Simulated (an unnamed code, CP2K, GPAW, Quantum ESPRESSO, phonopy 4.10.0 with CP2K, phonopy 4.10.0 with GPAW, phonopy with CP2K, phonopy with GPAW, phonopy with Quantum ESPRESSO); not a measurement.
# SnSe2 (P-6m2): frozen phonons in the unit cell, part 2 of 2

Wanted: relaxed cell and Γ modes of SnSe2 (P-6m2), from more than one program.

Quantum ESPRESSO 7.5; DFT LDA, scalar-relativistic, plane waves, JTH PAW pseudopotentials (first level; the others are named where they enter).

So far, highest optical zone-centre mode (no LO-TO term) (cm⁻¹): step 5 (force constants by phonopy, Quantum ESPRESSO LDA (own cell)) 226; step 8 (force constants by phonopy, GPAW LDA (own cell)) 227.

### Step 9. Side by side: Quantum ESPRESSO LDA JTH PAW 40 (own cell) and GPAW LDA 600 (own cell)

Modes are matched by rank at each shared wavevector, so modes of unlike symmetry can be paired where their order differs.

Numbers from this step:

| Item | Value |
| --- | --- |
| root-mean-square difference | 0.9 cm⁻¹ |
| largest difference | 1.35 cm⁻¹ |

Mode numbers are those of the first run; the acoustic modes at Γ are left out. Frequencies side by side, by row:

| q (reciprocal lattice) | mode | Quantum ESPRESSO LDA JTH PAW 40 (own cell) (cm⁻¹) | GPAW LDA 600 (own cell) (cm⁻¹) |
| --- | --- | --- | --- |
| 0 0 0 | 1 | -76.11 | -76.97 |
| 0 0 0 | 2 | -76.11 | -76.97 |
| 0 0 0 | 6 | 140.8 | 140.6 |
| 0 0 0 | 7 | 140.8 | 140.6 |
| 0 0 0 | 8 | 198.6 | 199.8 |
| 0 0 0 | 9 | 226 | 227.4 |

The largest difference on the solved modes is 1.35 cm⁻¹, 0.60 % of the first level's highest frequency.

### Step 10. Relaxing the atoms, CP2K LDA DZVP-MOLOPT-SR-GTH

The cell is kept, and the atoms are brought to rest at this level, so that the force constants belong to its own geometry. Gaussian orbitals (DZVP-MOLOPT-SR-GTH) carry the states and a plane-wave grid the density; both limit the forces.

This step: DFT LDA, Gaussian and plane waves, DZVP-MOLOPT-SR-GTH basis, GTH pseudopotentials (CP2K 2026.2).

Contents of relax.py:

```python
import os
import numpy as np
from ase.io import read, write
from ase.units import Rydberg
from ase.calculators.cp2k import CP2K
from ase.constraints import FixSymmetry
from ase.optimize import BFGS

INP = '''&FORCE_EVAL
 &DFT
  &XC
   &XC_FUNCTIONAL PADE
   &END
  &END
  &MGRID
   REL_CUTOFF 60
  &END
  &QS
   EPS_DEFAULT 1E-12
  &END
  &KPOINTS
   SCHEME MONKHORST-PACK 9 9 1
   GAMMA_CENTERED T
  &END
  &SCF
   EPS_SCF 2E-8
   SCF_GUESS ATOMIC
   ADDED_MOS 8
   &DIAGONALIZATION
   &END
   &MIXING
    METHOD BROYDEN_MIXING
    ALPHA 0.2
    NBUFFER 10
   &END
   &SMEAR
    METHOD FERMI_DIRAC
    ELECTRONIC_TEMPERATURE 1160
   &END
  &END
 &END
&END'''

def calculator(label):
    return CP2K(command='mpirun -n 2 cp2k.psmp -s', label=label, xc=None, basis_set='DZVP-MOLOPT-SR-GTH', basis_set_file='BASIS_MOLOPT',
                potential_file='GTH_POTENTIALS', pseudo_potential='GTH-PADE', cutoff=800 * Rydberg, max_scf=200,
                stress_tensor=False, print_level='MEDIUM', inp=INP)

atoms = read('POSCAR')
atoms.set_constraint(FixSymmetry(atoms, symprec=1e-3))
atoms.calc = calculator('relax')
opt = BFGS(atoms, trajectory='relax.traj')
if not opt.run(fmax=0.002, steps=80):
    raise RuntimeError('relaxation not converged')
print('cell', atoms.cell.cellpar().round(4), 'volume per atom', round(atoms.get_volume() / len(atoms), 4))
```

Contents of POSCAR:

```
Sn Se
 1.0000000000000000
     3.6869699020850586    0.0000000000000000    0.0000000000000000
    -1.8434849260425290    3.1930096126280425    0.0000000000000000
     0.0000000000000000    0.0000000000000000   20.0000000000000000
 Sn  Se 
   1   2
Direct
  0.3333333333333334  0.6666666666666666  0.5000000000000000
  0.6666666666666667  0.3333333333333334  0.5854430000000000
  0.6666666666666667  0.3333333333333334  0.4145570000000001
```

Launch:

```bash
> python relax.py
```

Log:

```text
[clock times left out]
Step          Energy          fmax
BFGS:    0     -613.292322        0.018273
BFGS:    1     -613.292331        0.015236
BFGS:    2     -613.292351        0.000055
cell [  3.687   3.687  20.     90.     90.    120.   ] volume per atom 78.4835
```

Hardly anything moved in the relaxation; the energy changed by under 0.2 meV an atom.

Numbers from this step:

| Property | Result |
| --- | --- |
| area per atom | 3.924 Å² |

The free energy falls by 0.0 meV an atom, and the optimiser's largest gradient ends at 5.5e-5 eV/Å.

### Step 11. Forces on displaced atoms, CP2K LDA DZVP-MOLOPT-SR-GTH

In this tall cell the chosen directions point almost along c, so the in-plane shifts are only some thousandths of an Å and the in-plane and shear modes carry more noise.

Contents of forces.py:

```python
import os
import numpy as np
from ase.io import read, write
from ase.units import Rydberg
from ase.calculators.cp2k import CP2K
from glob import glob

INP = '''&FORCE_EVAL
 &DFT
  &XC
   &XC_FUNCTIONAL PADE
   &END
  &END
  &MGRID
   REL_CUTOFF 60
  &END
  &QS
   EPS_DEFAULT 1E-12
  &END
  &KPOINTS
   SCHEME MONKHORST-PACK 9 9 1
   GAMMA_CENTERED T
  &END
  &SCF
   EPS_SCF 2E-8
   SCF_GUESS ATOMIC
   ADDED_MOS 8
   &DIAGONALIZATION
   &END
   &MIXING
    METHOD BROYDEN_MIXING
    ALPHA 0.2
    NBUFFER 10
   &END
   &SMEAR
    METHOD FERMI_DIRAC
    ELECTRONIC_TEMPERATURE 1160
   &END
  &END
 &END
&END'''

def calculator(label):
    return CP2K(command='mpirun -n 2 cp2k.psmp -s', label=label, xc=None, basis_set='DZVP-MOLOPT-SR-GTH', basis_set_file='BASIS_MOLOPT',
                potential_file='GTH_POTENTIALS', pseudo_potential='GTH-PADE', cutoff=800 * Rydberg, max_scf=200,
                stress_tensor=False, print_level='MEDIUM', inp=INP)

forces = []
for name in sorted(glob('POSCAR-*')):
    atoms = read(name, format='vasp')
    atoms.calc = calculator(name.replace('POSCAR', 'disp'))
    forces.append(atoms.get_forces())
    print(name, 'energy', round(atoms.get_potential_energy(), 6), 'eV  largest force', round(float(abs(forces[-1]).max()), 5), 'eV/A', flush=True)
    atoms.calc.close()
np.save('forces.npy', np.array(forces))
```

Contents of POSCAR:

```
Sn Se
 1.0000000000000000
     3.6869699020850590    0.0000000000000000    0.0000000000000000
    -1.8434849760425296    3.1930095837605297    0.0000000000000000
     0.0000000000000000    0.0000000000000000   20.0000000000000000
 Sn  Se 
   1   2
Direct
  0.3333333333333332  0.6666666666666666  0.5000000000000000
  0.6666666666666665  0.3333333333333333  0.5855215000000000
  0.6666666666666665  0.3333333333333333  0.4144785000000001
```

Contents of displace.py:

```python
import phonopy
from phonopy.interface.calculator import read_crystal_structure, write_supercells_with_displacements

cell, info = read_crystal_structure('POSCAR', interface_mode='vasp')
ph = phonopy.Phonopy(cell, supercell_matrix=[1, 1, 1], primitive_matrix='P')
ph.generate_displacements(distance=0.02)
write_supercells_with_displacements('vasp', ph.supercell, ph.supercells_with_displacements)
ph.save('phonopy_disp.yaml')
print(len(ph.supercells_with_displacements), 'displaced supercells of', len(ph.supercell), 'atoms')
```

Launch:

```bash
> python displace.py
> python forces.py
```

Log:

```text
POSCAR-001 energy -613.289901 eV  largest force 0.24592 eV/A
POSCAR-002 energy -613.290672 eV  largest force 0.16832 eV/A
POSCAR-003 energy -613.29058 eV  largest force 0.18194 eV/A
```

Numbers from this step:

```yaml
net_force_left_over_by_displaced_cell: 0, 0, 0 eV/Å
```

The largest force components lie between 0.17 and 0.25 eV/Å.

### Step 12. Force constants by phonopy, CP2K LDA DZVP-MOLOPT-SR-GTH

Contents of phonons.py:

```python
import numpy as np
import phonopy

ph = phonopy.load('phonopy_disp.yaml', produce_fc=False, is_nac=False)
f = np.load('forces.npy')
ph.forces = f - f.mean(axis=1, keepdims=True)
ph.produce_force_constants()
ph.symmetrize_force_constants()
ph.run_qpoints([[0, 0, 0]])
print('THz', np.round(ph.qpoints.frequencies[0], 3))
ph.set_irreps([0, 0, 0], degeneracy_tolerance=0.05)
ph.show_irreps()
```

Launch:

```bash
> python phonons.py
```

Log:

```text
THz [-2.227 -2.227 -0.    -0.     0.     4.155  4.155  5.981  6.715]

-------------------------------
  Irreducible representations
-------------------------------
q-point: [0. 0. 0.]
Point group: -6m2
Point group at q-point: -6m2

Original rotation matrices:

     1         2         3         4         5         6
 --------  --------  --------  --------  --------  --------
  1  0  0  -1  1  0   0 -1  0   1  0  0  -1  1  0   0 -1  0
  0  1  0  -1  0  0   1 -1  0   0  1  0  -1  0  0   1 -1  0
  0  0  1   0  0 -1   0  0  1   0  0 -1   0  0  1   0  0 -1

     7         8         9        10        11        12
 --------  --------  --------  --------  --------  --------
[...]
Transformation matrix:

 1.000  0.000  0.000
 0.000  1.000  0.000
 0.000  0.000  1.000

Rotation matrices after transformation matrix:

     E        S3        C3        sgh       C3        S3
 --------  --------  --------  --------  --------  --------
[...]
C'2       sgv       C'2       sgv       C'2       sgv
 --------  --------  --------  --------  --------  --------
[...]
-1  0  0   1 -1  0   0  1  0  -1  0  0   1 -1  0   0  1  0
  0  0 -1   0  0  1   0  0 -1   0  0  1   0  0 -1   0  0  1

Character table:

  1 (  -2.227): E''
    ( 2,   0.0) ( 1,   0.0) ( 1, 180.0) ( 2, 180.0) ( 1, 180.0) ( 1,   0.0)
    ( 0,   0.0) ( 0,   0.0) ( 0,   0.0) ( 0,   0.0) ( 0,   0.0) ( 0,   0.0)

  3 (  -0.000): Not found. Try adjusting tolerance value in IRREPS.
    ( 3,   0.0) ( 2, 180.0) ( 0,   0.0) ( 1,   0.0) ( 0,   0.0) ( 2, 180.0)
[...]
6 (   4.155): E'
[...]
8 (   5.981): A1'
[...]
9 (   6.715): A2''
    ( 1,   0.0) ( 1, 180.0) ( 1,   0.0) ( 1, 180.0) ( 1,   0.0) ( 1, 180.0)
    ( 1, 180.0) ( 1,   0.0) ( 1, 180.0) ( 1,   0.0) ( 1, 180.0) ( 1,   0.0)
```

Numbers from this step:

```yaml
highest_optical_zone_centre_mode_no_lo_to_term: 224.0 cm⁻¹
lowest_optical_zone_centre_mode: -74.29 cm⁻¹
```

No LO-TO term; unit eigenvectors of the mass-weighted matrix. Modes at Γ, with each element's share of the kinetic energy (negative means imaginary):

| mode | frequency (cm⁻¹) | Sn % | Se % |
| --- | --- | --- | --- |
| 1 | -74.3 | 0 | 100 |
| 2 | -74.3 | 0 | 100 |
| 3 | 0.0 | 43 | 57 |
| 4 | 0.0 | 43 | 57 |
| 5 | 0.0 | 43 | 57 |
| 6 | 138.6 | 57 | 43 |
| 7 | 138.6 | 57 | 43 |
| 8 | 199.5 | 0 | 100 |
| 9 | 224.0 | 57 | 43 |

The highest optical mode goes from 226.0 cm⁻¹ in the first level to 224.0 cm⁻¹ in the same cell.

### Step 13. Side by side: Quantum ESPRESSO LDA JTH PAW 40 (own cell) and CP2K LDA DZVP-MOLOPT-SR-GTH 800

Modes are paired by rank here, not by symmetry.

Numbers from this step:

| Quantity | Value |
| --- | --- |
| root-mean-square difference | 1.9 cm⁻¹ |
| largest difference | 2.24 cm⁻¹ |

Mode numbers are those of the first run; the acoustic modes at Γ are left out. Frequencies side by side, by row:

| q (reciprocal lattice) | mode | Quantum ESPRESSO LDA JTH PAW 40 (own cell) (cm⁻¹) | CP2K LDA DZVP-MOLOPT-SR-GTH 800 (cm⁻¹) |
| --- | --- | --- | --- |
| 0 0 0 | 1 | -76.11 | -74.29 |
| 0 0 0 | 2 | -76.11 | -74.29 |
| 0 0 0 | 6 | 140.8 | 138.6 |
| 0 0 0 | 7 | 140.8 | 138.6 |
| 0 0 0 | 8 | 198.6 | 199.5 |
| 0 0 0 | 9 | 226 | 224 |

The largest difference on the solved modes is 2.2 cm⁻¹, 0.99 % of the first level's highest frequency.

### Step 14. The ladder

Results are set side by side.

Optical modes at the zone centre, no LO-TO term. Levels:

| level | volume (Å³/atom) | highest (cm⁻¹) | median (cm⁻¹) | lowest optical (cm⁻¹) | imaginary modes |
| --- | --- | --- | --- | --- | --- |
| Quantum ESPRESSO LDA JTH PAW 40 (own cell) | 78.48 | 226 | 140.8 | -76.1 | 2 |
| GPAW LDA 600 (own cell) | 78.55 | 227.4 | 140.6 | -77 | 2 |
| CP2K LDA DZVP-MOLOPT-SR-GTH 800 | 78.48 | 224 | 138.6 | -74.3 | 2 |

The highest mode spans 224.0 to 227.4 cm⁻¹ over the rows.

### Step 15. Summary of results

| Property | Result |
| --- | --- |
| space group after relaxation | P-6m2 |
| highest and lowest optical mode, Quantum ESPRESSO LDA JTH PAW 40 (own cell) | 226 and -76 cm⁻¹ |
| highest and lowest optical mode, GPAW LDA 600 (own cell) | 227 and -77 cm⁻¹ |
| highest and lowest optical mode, CP2K LDA DZVP-MOLOPT-SR-GTH 800 | 224 and -74 cm⁻¹ |
| highest optical zone-centre mode (no LO-TO term) (first level) | 226.0 cm⁻¹ |

What this shows: With Quantum ESPRESSO LDA the optical modes of SnSe2 at the zone centre run from 76i to 226 cm⁻¹, so the structure is a saddle point at this level. In the first level's cell, CP2K LDA DZVP-MOLOPT-SR-GTH 800 misses Quantum ESPRESSO LDA JTH PAW 40 by 0.84 % of its highest frequency (root mean square). Each in its own relaxed cell, GPAW LDA 600 misses Quantum ESPRESSO LDA JTH PAW 40 by 0.40 % of its highest frequency (root mean square). GPAW LDA 600 (own cell) and CP2K LDA DZVP-MOLOPT-SR-GTH 800 stand 1.1 % apart by the same measure. Imaginary modes count as negative numbers here; near zero a small change of the force constants moves a frequency far, so these shares overstate differences in soft modes and another measure could rank the levels otherwise. Where modes are paired by rank, a crossing of modes can hide larger changes than these shares show. Every level has imaginary modes at the zone centre, so this structure is a saddle point. These are harmonic frequencies at zero temperature: anharmonic shifts and linewidths and thermal expansion are left out. The sheet is repeated along c with vacuum between and no cut of the Coulomb interaction. The unnamed code's run uses PAW files made for PBE under another functional. The sheet was typed on a prototype. The electrons are smeared by 0.0999611 and 0.1 eV in the forces, which acts like an electron temperature; in a metal or semimetal, modes can move by several per cent with it and with the k mesh.

[Host names and launcher messages were left out of these logs when they were recorded.]

[Logs are printed without paths, hosts, clocks, repeated set-up lines and the standing remarks that a program may print on its own settings, such as how far it seeks lower states.]

[Hosts, paths, dates, database ids (printed as entryN), source tags and the programs' standing remarks are cut or masked in the printed files.]
